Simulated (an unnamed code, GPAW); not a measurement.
# A Rh chain with an N atom bridging one bond: relaxation, then transmission at several levels, part 4 of 4

How well does a Rh chain with an N atom bridging one bond conduct once its atoms have relaxed, and how much do cheaper levels lose?

GPAW 26.7.0 and the unnamed code; unnamed-code plane waves; relaxation of the junction with the lead ends held (the session's first sound run).

So far, transmission at the Fermi level (one spin): step 3 (plane-wave reference (PBE)) 1.30; step 5 (single-zeta polarised basis, PBE, GPAW) 1.38; step 6 (minimal basis, PBE, GPAW) 1.48; step 7 (LDA in the dzp basis: xc = "LDA") 1.58; step 8 (without the relaxation: geometry = "as built", PBE, GPAW) 2.90.

## Step 11: Smearing 0.2: width = 0.2

Smearing helps the SCF of a metal converge, but it blurs occupations at band edges near the Fermi level.

This step: GPAW LCAO, PAW setups; Landauer transmission from Green's functions with principal layers (ASE), zero bias (GPAW 26.7.0).

Contents of run.py:

```python
import json
import numpy as np
from ase import Atoms
from ase.transport.calculators import TransportCalculator
from gpaw import GPAW, FermiDirac
from gpaw.lcao.tools import get_lcao_hamiltonian
from scipy.linalg import eigh

# The junction with lead layers at both ends, along the third cell vector
device = Atoms(
    ['Rh', 'Rh', 'Rh', 'Rh', 'Rh', 'Rh', 'Rh', 'Rh', 'N', 'Rh', 'Rh', 'Rh', 'Rh', 'Rh', 'Rh', 'Rh', 'Rh'],
    positions=[
        [4.50000, 4.50000, 1.15000],
        [4.50000, 4.50000, 3.45000],
        [4.50000, 4.50000, 5.75000],
        [4.50000, 4.50000, 8.05000],
        [4.50000, 4.50000, 10.35000],
        [4.50000, 4.50000, 12.65000],
        [4.89808, 3.71866, 14.75125],
        [4.31946, 4.85809, 16.81822],
        [4.51756, 4.49131, 18.49834],
        [4.67620, 4.12826, 20.18345],
        [4.16188, 5.30397, 22.24634],
        [4.50000, 4.50000, 24.35000],
        [4.50000, 4.50000, 26.65000],
        [4.50000, 4.50000, 28.95000],
        [4.50000, 4.50000, 31.25000],
        [4.50000, 4.50000, 33.55000],
        [4.50000, 4.50000, 35.85000]],
    cell=[[9.0, 0.0, 0.0], [0.0, 9.0, 0.0], [0.0, 0.0, 37.0]],
    pbc=True)

# One principal layer of the lead: the first 5 atoms of the device
lead = Atoms(
    ['Rh', 'Rh', 'Rh', 'Rh', 'Rh'],
    positions=[
        [4.50000, 4.50000, 1.15000],
        [4.50000, 4.50000, 3.45000],
        [4.50000, 4.50000, 5.75000],
        [4.50000, 4.50000, 8.05000],
        [4.50000, 4.50000, 10.35000]],
    cell=[[9.0, 0.0, 0.0], [0.0, 9.0, 0.0], [0.0, 0.0, 11.5]],
    pbc=True)

settings = dict(mode='lcao', basis='dzp', xc='PBE', h=0.18,
                occupations=FermiDirac(0.2), maxiter=250,
                mixer=dict(beta=0.1, nmaxold=8, weight=100.0),
                convergence=dict(density=0.0001))
energies = np.arange(-2, 2 + 1e-9, 0.025)
eta = 0.0001
n1, n2 = 1, 1
# k and -k transmit alike, so half of the mesh across the current serves
mesh = [(i, j) for i in range(n1) for j in range(n2) if (i, j) <= (-i % n1, -j % n2)]
weights = np.array([1 if (i, j) == (-i % n1, -j % n2) else 2 for i, j in mesh]) / (n1 * n2)

# [... helper functions left out ...]
fermi_lead = ground_state(lead, (1, 1, 10), 'lead.txt')
fermi_device = ground_state(device, (1, 1, 2), 'device.txt')
# [... loop over the mesh left out, but for ...]
        # Shift the lead onto the potential of the device's first layer
        shift = ((H[:, 0, 0] - H0[:, 0, 0]) / S0[0, 0]).real.mean()
# [...]
kT = 8.617333e-5 * 300
bias = [0.1, 0.2, 0.5, 1.0, 1.5, 2.0]
# [... integrals and printing left out ...]
```

The run is started by

```console
$ OMP_NUM_THREADS=1 OPENBLAS_NUM_THREADS=1 python run.py
```

The program printed:

```text
basis functions: device 445, principal layer 135
Fermi level: lead -3.6826 eV, device -3.5956 eV; lead shifted by -0.0006 eV
largest coupling past the next layer 2.07e-04 eV, largest misfit of the first layer 0.119 eV
  E-E_F (eV)   T (one spin)  [channel counts left out]
    -2.000    1.4961e+00
    -1.975    1.4912e+00
    -1.950    1.4907e+00
    -1.925    1.4942e+00
    -1.900    1.5017e+00
    -1.875    1.5129e+00
    -1.850    1.5278e+00
    -1.825    1.5461e+00
    -1.800    1.5674e+00
    -1.775    1.5911e+00
    -1.750    1.6164e+00
    -1.725    1.6420e+00
    -1.700    1.6663e+00
    -1.675    1.6874e+00
    -1.650    1.7036e+00
    -1.625    1.7130e+00
[...]
1.825    9.8681e-01
     1.850    9.8003e-01
     1.875    9.7199e-01
     1.900    9.6282e-01
     1.925    9.5267e-01
     1.950    9.4166e-01
     1.975    9.2995e-01
     2.000    9.1766e-01
conductance at 300 K: 1.1905 G0 a cell; thermopower 14.76 uV/K
current from the zero-bias T(E) at 0.1 V: 9.3676 uA
current from the zero-bias T(E) at 0.2 V: 19.661 uA
current from the zero-bias T(E) at 0.5 V: 57.607 uA
current from the zero-bias T(E) at 1.0 V: 117.76 uA
current from the zero-bias T(E) at 1.5 V: 165.48 uA
current from the zero-bias T(E) at 2.0 V: 198.1 uA
```

Numbers from this step:

```yaml
conductance: 1.190 G₀
largest_misfit_of_the_first_principal_layer: 0.1189 eV
shift_that_aligns_the_lead: -6.46e-4 eV
transmission_at_the_fermi_level_one_spin: 1.147
```

One spin. Transmission, zone mean against energy, zero at the Fermi level:

energy (eV), transmission, zone mean and a bar:
```
   -2.000       1.50 ###############
   -1.900       1.50 ###############
   -1.800       1.57 ################
   -1.700       1.67 #################
   -1.600       1.71 ##################
   -1.500       1.65 #################
   -1.400       1.61 ################
   -1.300       1.90 ####################
   -1.200       2.79 ##############################
   -1.100       1.88 ###################
   -1.000       1.75 ##################
   -0.900       1.31 #############
   -0.800       1.38 ##############
   -0.700       1.61 ################
   -0.600       1.83 ###################
   -0.500       1.91 ####################
   -0.400       2.02 #####################
   -0.300       2.18 #######################
   -0.200       2.33 #########################
   -0.150       2.52 ###########################
   -0.100       1.65 #################
    0.000       1.15 ###########
    0.100       1.10 ##########
    0.200       1.08 ##########
    0.300       1.07 ##########
    0.400       1.04 ##########
    0.500       0.96 #########
    0.600       0.81 #######
    0.700       0.55 ####
    0.800       0.29 #
    0.900       0.20 
    1.000       0.41 ##
    1.100       0.39 ##
    1.200       0.55 ####
    1.300       0.71 ######
    1.400       0.82 #######
    1.500       0.91 ########
    1.600       0.97 #########
    1.700       1.00 #########
    1.725       1.00 #########
    1.800       0.99 #########
    1.900       0.96 #########
    2.000       0.92 ########
```

Not self-consistent under bias; the bias window is split evenly. Current through one cell, from the zero-bias transmission against bias:

```tsv
bias (V)	current through one cell, from the zero-bias transmission (μA)
0.100	9.37
0.200	19.7
0.500	57.6
1.000	118
1.500	165
2.000	198
```

Table of transmission of the three most open eigenchannels by energy, zero at the Fermi level:

```tsv
energy (eV)	channel 1	channel 2	channel 3
-2.000	0.883	0.587	0.0258
-1.900	0.842	0.622	0.0375
-1.800	0.783	0.730	0.0549
-1.700	0.882	0.704	0.0806
-1.600	0.989	0.607	0.119
-1.500	0.979	0.491	0.183
-1.400	0.941	0.345	0.322
-1.300	0.980	0.804	0.114
-1.200	0.984	0.929	0.876
-1.100	0.993	0.696	0.171
-1.000	0.945	0.549	0.154
-0.900	0.935	0.307	0.0494
-0.800	0.934	0.342	0.0929
-0.700	0.986	0.412	0.210
-0.600	0.971	0.503	0.350
-0.500	0.852	0.604	0.457
-0.400	0.742	0.705	0.573
-0.300	0.818	0.703	0.656
-0.200	0.914	0.818	0.601
-0.100	0.956	0.418	0.273
0.000	0.970	0.103	0.0728
0.100	0.988	0.0711	0.0346
0.200	0.998	0.0604	0.0252
0.300	0.992	0.0553	0.0227
0.400	0.962	0.0543	0.0230
0.500	0.883	0.0519	0.0252
0.600	0.722	0.0545	0.0288
0.700	0.453	0.0626	0.0339
0.800	0.167	0.0785	0.0395
0.900	0.146	0.0426	0.0162
1.000	0.384	0.0231	8.1e-4
1.100	0.395	1.6e-6	9.9e-10
1.200	0.552	1.6e-6	2.1e-7
1.300	0.706	1.6e-6	4.6e-12
1.400	0.824	1.6e-6	0
1.500	0.914	1.6e-6	0
1.600	0.972	1.6e-6	0
1.700	0.997	1.7e-6	0
1.800	0.992	1.7e-6	0
1.900	0.963	1.7e-6	0
2.000	0.918	1.7e-6	0
```

The conductance, 1.19 G₀, lies 26 % below that of the dzp run.

## Step 12: What came out

* conductance: 1.61 G₀
* transmission at the Fermi level, mean of the spins: 1.43

In words: In the dzp basis the junction conducts 1.61 G₀ at 300 K, with T = 1.43 a spin at the Fermi level; the sz basis reaches that conductance within 10 %. Relaxation moved atoms by up to 1.2 Å and took the conductance from 2.95 to 1.61 G₀, as a ratio a larger change than the step from dzp to the minimal basis. The conductance differs from T at the Fermi level because it averages T(E) over the thermal window, about 0.09 eV wide, in which T changes. Plane waves (PBE) give T = 1.30 there. At the Fermi level the three most open eigenchannels pass 0.97, 0.25 and 0.21. Measured against the first run (pw-pbe), the nearest curve is that of szp (r.m.s. 0.21) and the farthest that of asbuilt (1.2). Wall time: 86 s (pw-pbe), on a shared host; the plane-wave run used 4 threads. A change of numerical settings alone (smearing 0.2) gives 1.19 G₀, so the conductance is not converged in them and the ranking of the bases holds for these settings only. The leads kept an estimated spacing and the cell its length, so the junction may be under some tension or compression. The run had no spin polarisation, so a magnetic state, which chains and small molecules with open shells often have, wasn't tested. An evenly spaced straight chain is an idealisation: free chains tend to dimerise, zigzag or, where a band edge lies near the Fermi level, turn magnetic. The currents use the zero-bias T(E) throughout, which holds only while the bias is small against the distance to the nearest feature. Within about eight thermal energies of the Fermi level ln T(E) bends sharply from one computed energy to the next, or the lead's channel count changes, so the thermal averages, above all the thermopower, rest on an interpolation that may be rough.

[Logs are printed without paths, hosts, clocks, repeated set-up lines and the standing remarks that a program may print on its own settings, such as how far it seeks lower states.]

[Hosts, paths, dates, database ids (printed as entryN), source tags and the programs' standing remarks are cut or masked in the printed files.]
